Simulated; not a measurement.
# What other settings do to the phonons of GeF2 (model cell, started as rutile), part 2 of 3

Aim: a phonon run on GeF2 (model cell, started as rutile) at the usual settings, then tests of other inputs against it.

DFT PBE, scalar-relativistic, plane waves, PAW.

So far. Step 2 (Linear response at the zone centre): Before it was imposed, the acoustic sum rule was missed by 3.5e-5 eV/Å² and the charge sum rule by 0.0018 e. Small misses are needed for a sound result but don't prove that mesh and cutoff are converged. The lowest optical mode is imaginary, 192.4i cm⁻¹, so the energy falls along it.

The structure was built from a prototype and need not be the compound's stable phase.

## 3. The dispersion

Stability and thermal properties need the whole zone. Linear response on a 2×2×4 q mesh gives force constants as far as a supercell of that size would, and the tensors from the zone-centre run are typed in so that the long-range dipole term is interpolated apart.

input.yaml reads:

```yaml
crystal:
  lattice:
    - [5.2390464767, 0.0, 0.0]
    - [0.0, 5.2390464767, 0.0]
    - [0.0, 0.0, 3.5488479333]
  atoms:
    - { symbol: Ge, position: [0.0, 0.0, 0.0] }
    - { symbol: Ge, position: [0.5, 0.5, 0.5] }
    - { symbol: F, position: [0.3030272295, 0.3030272295, 0.0] }
    - { symbol: F, position: [0.6969727705, 0.6969727705, 0.0] }
    - { symbol: F, position: [0.8030272295, 0.1969727705, 0.5] }
    - { symbol: F, position: [0.1969727705, 0.8030272295, 0.5] }
kpoints:
  mp_grid: { grid: [4, 4, 8] }
hamiltonian:
  xc: pbe
scf:
  occupations: { method: fixed }
output:
  eigenvalues: true
phonons:
  method: dfpt
  qmesh: [2, 2, 4]
  temperatures: { t_max: 1000, t_step: 50 }
  qpath:
    path:
      - [[0.0, 0.0, 0.0], [0.0, 0.5, 0.0], [0.5, 0.5, 0.0], [0.0, 0.0, 0.0], [0.0, 0.0, 0.5], [0.0, 0.5, 0.5], [0.5, 0.5, 0.5], [0.0, 0.0, 0.5]]
      - [[0.0, 0.5, 0.0], [0.0, 0.5, 0.5]]
      - [[0.5, 0.5, 0.0], [0.5, 0.5, 0.5]]
    npoints: 10
  non_analytic_term:
    high_frequency_dielectric_tensor: [[3.6297, 0.0, 0.0], [0.0, 3.6297, 0.0], [0.0, 0.0, 3.6879]]
    born_effective_charges:
      - { species: Ge, tensor: [[3.208, 0.597, 0.0], [0.597, 3.208, 0.0], [0.0, 0.0, 3.7421]] }
      - { species: Ge, tensor: [[3.208, -0.597, 0.0], [-0.597, 3.208, 0.0], [0.0, 0.0, 3.7421]] }
      - { species: F, tensor: [[-1.604, -1.2559, 0.0], [-1.2559, -1.604, 0.0], [0.0, 0.0, -1.871]] }
      - { species: F, tensor: [[-1.604, -1.2559, 0.0], [-1.2559, -1.604, 0.0], [0.0, 0.0, -1.871]] }
      - { species: F, tensor: [[-1.604, 1.2559, 0.0], [1.2559, -1.604, 0.0], [0.0, 0.0, -1.871]] }
      - { species: F, tensor: [[-1.604, 1.2559, 0.0], [1.2559, -1.604, 0.0], [0.0, 0.0, -1.871]] }
    source: "zone-centre run at this cell"
```

The run is started by

```console
dft run input.yaml --threads 8 --pin off --max-ram 14336MiB --backend cpu --events-out ev --progress --plain --runs-dir out
```

Numbers of over 12 decimals in the logs are rounded to 6 here.

Output:

```text
Warning: phonons: the dynamical matrix that this run interpolates holds no multipole term above the dipole-dipole one, and a site of this crystal is no centre of inversion, so its interpolated transverse optical and acoustic branches and sound speeds can stay off near Gamma, and the density of states and the thermodynamics with them. What a run solves at a wave vector of phonons.qpoints, Gamma apart, where the deck admits one, is free of this, and under fd what a larger phonons.supercell samples
[...]
Crystal: 6 atoms, lattice volume = 97.407 Å³
Basis set: ecut = 420 eV, 1915 PW (Γ), exchange–correlation on 72×72×48 points (8 copies of the dense FFT grid, shifted against one another)
Bands: 34, of which v1, the nominal top of the filled ones, is band 28 counted from 1 (27 counted from 0)
Symmetry: 16 space group operations
k-points: 30 of 128
[...]
SCF iter   1: F=—  HF=-11823.999544 eV  |F-HF|=—  |Δ(HF+E_count)|=         —  Δρ=2.88e-3  dr2=2.74e-3  ethr=1.77e-3  ⟨swp⟩=4.0  Hψ=3561  notcnv=0  defer=87
[...]
SCF iter   9: F=-11823.999783 eV  HF=-11823.999783 eV  |F-HF|=0.00e0  |Δ(HF+E_count)|=  3.27e-10  Δρ=6.18e-8  dr2=3.13e-12  ethr=1.00e-12  ⟨swp⟩=8.9  Hψ=6106  notcnv=0
SCF 1 converged in 9 iterations: F = -11823.999783 eV  dr2 = 3.13e-12
[...]
NSCF: frozen V_eff on 30 k-points
[...]
DFPT response loops at q = (0, 0, 0) (fractional): preconditioner auto → none (the input reference at scf.mixing.eps_inf says where Resta's filter doesn't serve); β = 0.50; Broyden in place of MSR1
[...]
SCF converged after 9 iterations
Free energy (F): -11823.999783 eV
[...]
Internal energy: -11823.999783 eV  (E = F + TS)
E sigma→0 (E₀):  -11823.999783 eV
Fermi energy:    3.679640 eV
[...]
--- Band table (eV; the first three rows and the last of 30) ---
  k-point 0: bands = [... 24 lower, 0.5357, 0.5357, 0.8124, 3.5855, 6.6807, 6.6807, 9.3442, 9.8682, ... 2 higher]
  k-point 1: bands = [... 24 lower, 0.5177, 0.5797, 0.7730, 3.6408, 6.9965, 6.9965, 8.9662, 9.8610, ... 2 higher]
  k-point 2: bands = [... 24 lower, 0.4537, 0.6556, 1.4938, 3.6796, 7.7614, 7.7614, 8.3885, 9.5842, ... 2 higher]
  k-point 29: bands = [... 24 lower, 0.4925, 0.4925, 2.4900, 2.4900, 8.5352, 8.5352, 8.8052, 8.8052, ... 2 higher]
--- Phonons (Γ-DFPT): 4 representative perturbations + reference (Σ response iterations 14) ---
  ASR residual: 3.413e-5 → 0.000e0 eV/Å²; symmetrization residual: 9.301e-6 eV/Å²
  ASR residual per site (eV/Å²): 3.41e-5 3.41e-5 9.50e-6 9.50e-6 9.50e-6 9.50e-6
[...]
--- Phonons (arbitrary-q DFPT): 9 irreducible q on the 2×2×4 mesh ---
  q = [0.0000, 0.0000, 0.0000] (star 1, of the zone-centre solve; hermiticity 3.72e-6, symmetrization 4.53e-12): -192.42 -176.62 -176.62 -116.67 -0.00 -0.00 -0.00 61.73 91.75 120.87 120.87 174.77 176.47 176.47 202.92 202.92 244.11 372.23
  q = [0.0000, 0.0000, 0.2500] (star 2, 4 solved perturbations in 272 linear systems a pass and spin channel, the states on 80 of 128 k-point pairs; hermiticity 4.39e-7, symmetrization 5.04e-13): -181.76 -181.76 -124.83 49.86 49.86 86.38 109.45 109.45 120.74 126.00 126.00 155.98 162.18 175.33 175.33 212.39 349.73 360.94
[...]
q = [0.0000, -0.5000, 0.0000] (star 2, 6 solved perturbations on 50 of 128 k-point pairs; hermiticity 9.76e-6, symmetrization 4.88e-6): -157.14 -157.14 37.24 37.24 63.25 63.25 107.33 107.33 134.45 134.45 165.51 165.51 177.07 177.07 181.63 181.63 370.38 370.38
[...]
sum rule: each row above includes the acoustic sum rule's correction from the zone centre's row sums; it moved no ω² by more than (0.45 cm⁻¹)²
  mesh force constants: q→R imaginary residual 1.41e-17; ASR residual 3.413e-5 → 0.000e0 eV/Å²; symmetrization residual 2.808e-15 eV/Å²
  interpolated dispersion: 94 rows × 18 modes
  density of states and harmonic sums: on the 12×12×20 q-mesh, interpolated from the force constants of a 2×2×4 supercell (with the dipole–dipole term of supplied tensors)
  largest difference from the sums on the solved wave vectors: F 5.57e-3 eV, S 6.76e-6 and C_V 2.65e-6 eV/K
  zero-point energy: 0.142758 eV/cell   skipped modes (ω ≤ 0): 1092, of them read as no rigid motion or as one in doubt: 1089 (3.553e0 modes/cell left out, lowest -216.29 cm⁻¹)   left out of the sums: 1.97e-1 of the cell's modes: C_V's classical limit lies that fraction below 3 k_B per atom; for a crystal, a wire or a layer, F and S can be off by more, and a phonons.interpolated_qmesh denser along its periods is the remedy for the sampling
```

Wall time 1.9 min (8 threads of Arm Neoverse V2, shared host); peak memory 1.1 GiB; 14 min of CPU time.

This step gave:

| Quantity | Value |
| --- | --- |
| sum-rule residual before enforcement | 3.41e-5 eV/Å² |
| lowest frequency on the path | -216.3 cm⁻¹ |
| highest frequency on the path or at a solved wavevector | 389.6 cm⁻¹ |
| lowest mode on the q mesh (acoustic modes at Γ apart) | -216.3 cm⁻¹ |

Frequencies (cm⁻¹) solved at each irreducible wavevector; negative means imaginary. Frequencies by wavevector, by row:

| q in reciprocal lattice units | star | mode 1 | mode 2 | mode 3 | mode 4 | mode 16 | mode 17 | mode 18 |
| --- | --- | --- | --- | --- | --- | --- | --- | --- |
| 0 0 0 | 1 | -192.4 | -176.6 | -176.6 | -116.7 | 202.9 | 244.1 | 372.2 |
| 0 0 0.25 | 2 | -181.8 | -181.8 | -124.8 | 49.9 | 212.4 | 349.7 | 360.9 |
| 0 0 -0.5 | 1 | -190.4 | -190.4 | -72.7 | -72.7 | 201.2 | 331.3 | 331.3 |
| 0 -0.5 0 | 2 | -157.1 | -157.1 | 37.2 | 37.2 | 181.6 | 370.4 | 370.4 |
| 0 -0.5 0.25 | 4 | -187.9 | -187.9 | -60.9 | -60.9 | 192.6 | 345.3 | 345.3 |
| 0 -0.5 -0.5 | 2 | -216.3 | -216.3 | -180.6 | -180.6 | 231 | 317.6 | 317.6 |
| -0.5 -0.5 0 | 1 | -169.2 | -169.2 | -162.1 | -162.1 | 237.9 | 352.8 | 352.8 |
| -0.5 -0.5 0.25 | 2 | -173.4 | -173.4 | 57.6 | 57.6 | 206.3 | 329.5 | 329.5 |
| -0.5 -0.5 -0.5 | 1 | -181.4 | -181.4 | -59.8 | -59.8 | 199.3 | 301.8 | 301.8 |

Symmetry leaves 9 wavevectors to solve. The lowest mode among them, the acoustic zeros apart, lies at q = (0, -0.5, -0.5) and is imaginary, 216.3i cm⁻¹, so the energy falls along it.

## 4. Test: a larger cell

The change under test: a larger cell. A larger cell should soften most modes. Against the base run the input also has a 2×2×2 q mesh, its own field response in place of the typed tensors and a cap on SCF iterations.

input.yaml reads:

```yaml
crystal:
  lattice:
    - [5.5533892653, 0.0, 0.0]
    - [0.0, 5.5533892653, 0.0]
    - [0.0, 0.0, 3.7617788093]
  atoms:
    - { symbol: Ge, position: [0.0, 0.0, 0.0] }
    - { symbol: Ge, position: [0.5, 0.5, 0.5] }
    - { symbol: F, position: [0.3030272295, 0.3030272295, 0.0] }
    - { symbol: F, position: [0.6969727705, 0.6969727705, 0.0] }
    - { symbol: F, position: [0.8030272295, 0.1969727705, 0.5] }
    - { symbol: F, position: [0.1969727705, 0.8030272295, 0.5] }
kpoints:
  mp_grid: { grid: [4, 4, 8] }
hamiltonian:
  xc: pbe
scf:
  occupations: { method: fixed }
  max_iter: 60
output:
  eigenvalues: true
phonons:
  method: dfpt
  dielectric: true
  rigid_motions: translations
  qmesh: [2, 2, 2]
  temperatures: { t_max: 1000, t_step: 50 }
  qpath:
    path:
      - [[0.0, 0.0, 0.0], [0.0, 0.5, 0.0], [0.5, 0.5, 0.0], [0.0, 0.0, 0.0], [0.0, 0.0, 0.5], [0.0, 0.5, 0.5], [0.5, 0.5, 0.5], [0.0, 0.0, 0.5]]
      - [[0.0, 0.5, 0.0], [0.0, 0.5, 0.5]]
      - [[0.5, 0.5, 0.0], [0.5, 0.5, 0.5]]
    npoints: 10
```

Output:

```text
[...]
Crystal: 6 atoms, lattice volume = 116.014 Å³
Basis set: ecut = 420 eV, 2265 PW (Γ), exchange–correlation on 80×80×60 points (8 copies of the dense FFT grid, shifted against one another)
Bands: 34, of which v1, the nominal top of the filled ones, is band 28 counted from 1 (27 counted from 0)
Symmetry: 16 space group operations
k-points: 68 of 128 (irreducible under 1 space group operation, time reversal used)
[...]
SCF iter   1: F=—  HF=-11823.438269 eV  |F-HF|=—  |Δ(HF+E_count)|=         —  Δρ=3.84e-3  dr2=1.43e-2  ethr=1.77e-3  ⟨swp⟩=4.0  Hψ=8039  notcnv=0  defer=203
[...]
SCF iter   9: F=-11823.435113 eV  HF=-11823.435113 eV  |F-HF|=9.09e-12  |Δ(HF+E_count)|=  5.69e-10  Δρ=6.03e-8  dr2=4.99e-12  ethr=1.00e-12  ⟨swp⟩=10.2  Hψ=11443  notcnv=0
SCF 1 converged in 9 iterations: F = -11823.435113 eV  dr2 = 4.99e-12
[...]
Bands: 29, of which v1, the nominal top of the filled ones, is band 28 counted from 1 (27 counted from 0)
k-points: 12 of 128
[...]
Eigensolver: Dense (12 Hₖ)
SCF iter   1: F=—  HF=-11823.388032 eV  |F-HF|=—  |Δ(HF+E_count)|=         —  Δρ=4.85e-4  dr2=7.45e-5  ethr=1.00e-1
[...]
SCF iter   4: F=-11823.388033 eV  HF=-11823.388033 eV  |F-HF|=4.01e-8  |Δ(HF+E_count)|=   1.46e-6  Δρ=7.16e-6  dr2=5.71e-8  ethr=6.92e-9
SCF 1 converged in 4 iterations: F = -11823.388033 eV  dr2 = 5.71e-8
[...]
SCF converged after 9 iterations
Free energy (F): -11823.435113 eV
[...]
Internal energy: -11823.435113 eV  (E = F + TS)
E sigma→0 (E₀):  -11823.435113 eV
Fermi energy:    1.257746 eV
[...]
--- Band table (eV; the first three rows and the last of 68) ---
  k-point 0: bands = [... 24 lower, -0.6129, -0.6129, -0.3879, 1.1833, 4.5752, 4.5752, 6.7550, 7.1287, ... 2 higher]
  k-point 1: bands = [... 24 lower, -0.6258, -0.6258, -0.4165, 1.2266, 4.8281, 4.8281, 6.4535, 7.1222, ... 2 higher]
  k-point 2: bands = [... 24 lower, -0.6700, -0.5012, -0.2718, 1.2577, 5.4415, 5.4415, 5.9560, 6.8533, ... 2 higher]
  k-point 67: bands = [... 24 lower, -0.6278, -0.6278, 0.3606, 0.3606, 5.9600, 5.9600, 6.3511, 6.3511, ... 2 higher]
[...]
ASR residual: 3.640e-5 → 0.000e0 eV/Å²; symmetrization residual: 6.018e-6 eV/Å²
  ASR residual per site (eV/Å²): 2.32e-5 2.32e-5 3.64e-5 3.64e-5 3.64e-5 3.64e-5
[...]
ε∞ (high-frequency dielectric tensor):
        3.359747     0.000000     0.000000
        0.000000     3.359747     0.000000
        0.000000     0.000000     3.528149
[...]
Born effective charges Z* (e; rows j = field, columns β = displacement):
    site 0:
         3.12509    0.54039    0.00000
         0.54039    3.12509    0.00000
         0.00000    0.00000    3.58750
    site 1:
         3.12509   -0.54039    0.00000
        -0.54039    3.12509    0.00000
         0.00000    0.00000    3.58750
    site 2:
        -1.56255   -1.11980    0.00000
        -1.11980   -1.56255    0.00000
         0.00000    0.00000   -1.79375
    site 3:
        -1.56255   -1.11980    0.00000
        -1.11980   -1.56255    0.00000
         0.00000    0.00000   -1.79375
    site 4:
        -1.56255    1.11980    0.00000
         1.11980   -1.56255    0.00000
         0.00000    0.00000   -1.79375
    site 5:
        -1.56255    1.11980    0.00000
         1.11980   -1.56255    0.00000
         0.00000    0.00000   -1.79375
  Z* charge neutrality: 2.360e-3 e pre-enforcement
  solved inside a basis spanned on kpoints, on 4×4×8 k-points, its susceptibility summed on 6×6×10: ε∞ is read to err by 9.7e-3, Z* by 1.5e-2 e (field_mesh: kpoints solves on kpoints); Z* is corrected for what the basis lacks
  optical modes at Γ without the LO–TO term, one row a degenerate level:
      ω (cm⁻¹)  modes    IR ((D/Å)²/amu)
       -235.03      2            44.7101
       -216.94      1             0.0000
       -171.90      1            23.8052
         95.07      2             0.0000
        111.21      1             0.0000
        113.56      1             0.0000
        123.07      1             0.0000
        138.72      2             3.8754
        177.29      2             0.0954
        187.11      1             0.0000
        288.64      1             0.0000
  optical modes at Γ + LO–TO along q̂ = [1.0000, 0.0000, 0.0000]:
      ω (cm⁻¹)  modes    IR ((D/Å)²/amu)
       -235.03      1            22.3551
       -216.94      1             0.0000
       -171.90      1            23.8052
         88.46      1             1.6235
         95.07      2             0.0000
        111.21      1             0.0000
        113.56      1             0.0000
        123.07      1             0.0000
[...]
optical modes at Γ + LO–TO along q̂ = [0.0000, 1.0000, 0.0000]:
      ω (cm⁻¹)  modes    IR ((D/Å)²/amu)
[...]
299.28      1            22.6891
  optical modes at Γ + LO–TO along q̂ = [0.0000, 0.0000, 1.0000]:
      ω (cm⁻¹)  modes    IR ((D/Å)²/amu)
       -235.03      2            44.7101
       -216.94      1             0.0000
         95.07      2             0.0000
        111.21      1             0.0000
        113.56      1             0.0000
        123.07      1             0.0000
        138.72      2             3.8754
        177.29      2             0.0954
        187.11      1             0.0000
        288.64      1             0.0000
        307.40      1            23.8052
--- Phonons (arbitrary-q DFPT): 6 irreducible q on the 2×2×2 mesh ---
[...]
interpolated dispersion: 94 rows × 18 modes
[...]
```

Elapsed: 1.8 min, on 8 threads; peak memory 1.4 GiB.

The run finished. A setting was moved off its sound value on purpose, so it serves as a test and not as the result.

The fault put into the input: a cell 6 % too long on each side.

(Part 2 of 3 ends here.)

[Logs are printed without paths, hosts, clocks, repeated set-up lines and the standing remarks that a program may print on its own settings, such as how far it seeks lower states.]

[Hosts, paths, dates, database ids (printed as entryN), source tags and the programs' standing remarks are cut or masked in the printed files.]
